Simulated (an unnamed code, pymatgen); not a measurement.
## Simulating diffraction from Fe₂RuSe₄

Aim: the powder lines of Fe2RuSe4, from the structure by a short script. The structure is made up (other elements in a known structure type) and was relaxed with DFT (PBEsol) in that symmetry; it need not be stable.

Library: pymatgen 2026.9.24; kinematic powder X-ray diffraction, neutral independent atoms without anomalous dispersion, Lorentz-polarisation factor of an unpolarised beam without monochromator. For the neutron runs: kinematic powder neutron diffraction, constant wavelength, bound coherent scattering lengths of natural elements, Lorentz factor 1/(sin² θ cos θ), nuclear scattering alone.

## Run 1: Cu Kα (mean) X-rays, λ = 1.54184 Å

POSCAR:

```
sample
1.0
   11.7734809600     0.0000000000     0.0000000000
    0.0000000000     3.5464267800     0.0000000000
   -2.7997215500     0.0000000000     5.3143410800
Ru Se Fe
2 8 4
Direct
0.00000000 0.00000000 0.00000000
0.50000000 0.50000000 0.00000000
0.11687000 0.00000000 0.46420000
0.38313000 0.50000000 0.53580000
0.35661000 0.00000000 0.01565000
0.14339000 0.50000000 0.98435000
0.61687000 0.50000000 0.46420000
0.88313000 0.00000000 0.53580000
0.85661000 0.50000000 0.01565000
0.64339000 0.00000000 0.98435000
0.25962000 0.00000000 0.29182000
0.24038000 0.50000000 0.70818000
0.75962000 0.50000000 0.29182000
0.74038000 0.00000000 0.70818000
```

Contents of run.py:

```python
from pymatgen.analysis.diffraction.xrd import XRDCalculator
from pymatgen.core import Structure

s = Structure.from_file("POSCAR")
print(s.composition.formula, "|", len(s), "sites | density %.3f g/cm^3" % s.density)
calc = XRDCalculator(wavelength="CuKa")
pat = calc.get_pattern(s, two_theta_range=(5, 50))
print("2theta      d       I   hkl x multiplicity")
for tt, d, i, hkls in zip(pat.x, pat.d_hkls, pat.y, pat.hkls):
    if i >= 0.5:
        print("%7.3f %7.4f %7.2f  " % (tt, d, i) + " ".join("(" + " ".join(map(str, h["hkl"])) + ")x%d" % h["multiplicity"] for h in hkls))
```

```console
$ python run.py
```

```text
Fe4 Ru2 Se8 | 14 sites | density 7.912 g/cm^3
2theta      d       I   hkl x multiplicity
 16.682  5.3143   22.81  (0 0 1)x2
 17.024  5.2082    5.01  (2 0 0)x2
 17.422  5.0903   28.30  (2 0 -1)x2
 26.551  3.3572   34.68  (1 1 0)x4
 29.066  3.0721    5.87  (2 0 1)x2
 29.253  3.0529    3.62  (1 1 -1)x4
 29.785  2.9996    8.22  (2 0 -2)x2
 30.379  2.9423   14.31  (4 0 -1)x2
 33.650  2.6634   93.10  (1 1 1)x4
 33.731  2.6572   62.10  (0 0 2)x2
 34.426  2.6051   85.09  (3 1 -1)x4
 34.440  2.6041    4.17  (4 0 0)x2
 35.264  2.5451   51.61  (4 0 -2)x2
 36.206  2.4810   34.57  (3 1 0)x4
 39.984  2.2549    1.23  (1 1 -2)x4
 40.655  2.2192   20.10  (3 1 -2)x4
 44.947  2.0168   22.94  (2 0 2)x2
 45.190  2.0065  100.00  (3 1 1)x4
 45.367  1.9991    0.54  (4 0 1)x2
 46.401  1.9569   69.02  (5 1 -1)x4
 46.673  1.9461   21.59  (1 1 2)x4
 46.675  1.9460    9.82  (4 0 -3)x2
 46.872  1.9383   12.77  (6 0 -1)x2
 47.354  1.9197   34.63  (6 0 -2)x2
```

Run time: 0.87 s on 4 threads of AMD EPYC 9B45 (Zen 5) (shared host), peak memory 0.17 GiB.

24 lines are printed; the strongest is 311 at 45.19° (d = 2.006 Å).

## Run 2: neutrons of λ = 1.909 Å

File run.py:

```python
from pymatgen.analysis.diffraction.neutron import NDCalculator
from pymatgen.core import Lattice, Structure

s = Structure.from_spacegroup(
    "C2/m", Lattice.from_parameters(11.77348, 3.54643, 6.00672, 90, 117.78133, 90),
    ["Ru", "Se", "Se", "Fe"],
    [[0, 0, 0],
     [0.11687, 0, 0.4642],
     [0.35661, 0, 0.01565],
     [0.25962, 0, 0.29182]], tol=1e-3)
print(s.composition.formula, "|", len(s), "sites | density %.3f g/cm^3" % s.density)
calc = NDCalculator(wavelength=1.909)
pat = calc.get_pattern(s, two_theta_range=(5, 60))
print("two_theta,d_spacing,intensity,reflections")
for tt, d, i, hkls in zip(pat.x, pat.d_hkls, pat.y, pat.hkls):
    if i < 0.1:
        continue
    print(f"{tt:.3f},{d:.4f},{i:.2f}," + " ".join("(" + " ".join(map(str, h["hkl"])) + ")x%d" % h["multiplicity"] for h in hkls))
```

```console
$ python run.py
```

```text
Fe4 Ru2 Se8 | 14 sites | density 7.912 g/cm^3
two_theta,d_spacing,intensity,reflections
20.694,5.3143,0.88,(0 0 1)x2
21.120,5.2082,26.69,(2 0 0)x2
21.616,5.0903,5.69,(2 0 -1)x2
33.036,3.3572,7.36,(1 1 0)x4
36.202,3.0721,2.40,(2 0 1)x2
36.438,3.0529,6.06,(1 1 -1)x4
37.109,2.9996,7.41,(2 0 -2)x2
37.859,2.9423,3.85,(4 0 -1)x2
42.002,2.6634,100.00,(1 1 1)x4
42.104,2.6572,16.51,(0 0 2)x2
42.986,2.6051,17.38,(3 1 -1)x4
43.005,2.6041,0.75,(4 0 0)x2
44.052,2.5451,54.82,(4 0 -2)x2
45.253,2.4810,16.27,(3 1 0)x4
50.087,2.2549,0.42,(1 1 -2)x4
50.949,2.2192,12.23,(3 1 -2)x4
56.495,2.0168,21.13,(2 0 2)x2
56.811,2.0065,91.01,(3 1 1)x4
57.041,1.9991,0.15,(4 0 1)x2
57.570,1.9822,0.37,(2 0 -3)x2
58.387,1.9569,69.12,(5 1 -1)x4
58.742,1.9461,18.91,(1 1 2)x4
58.745,1.9460,8.42,(4 0 -3)x2
59.002,1.9383,6.98,(6 0 -1)x2
59.631,1.9197,35.33,(6 0 -2)x2
```

Time and hardware: 0.73 s on 4 threads of AMD EPYC 9B45 (Zen 5), with other jobs on the host, peak memory 0.17 GiB.

25 lines are printed; the strongest is 111 at 42.00° (d = 2.663 Å).

**Reading.** The cell of run 1 is monoclinic, C2/m. All indices obey h+k=2n, so the lattice is C-centred (C). The space group sets no further condition on zones or rows. Absences alone leave C2, Cm and C2/m; intensities must choose among them.

[Logs are printed without paths, hosts, clocks, repeated set-up lines and the standing remarks that a program may print on its own settings, such as how far it seeks lower states.]

[A formula made up here can match a known compound.]
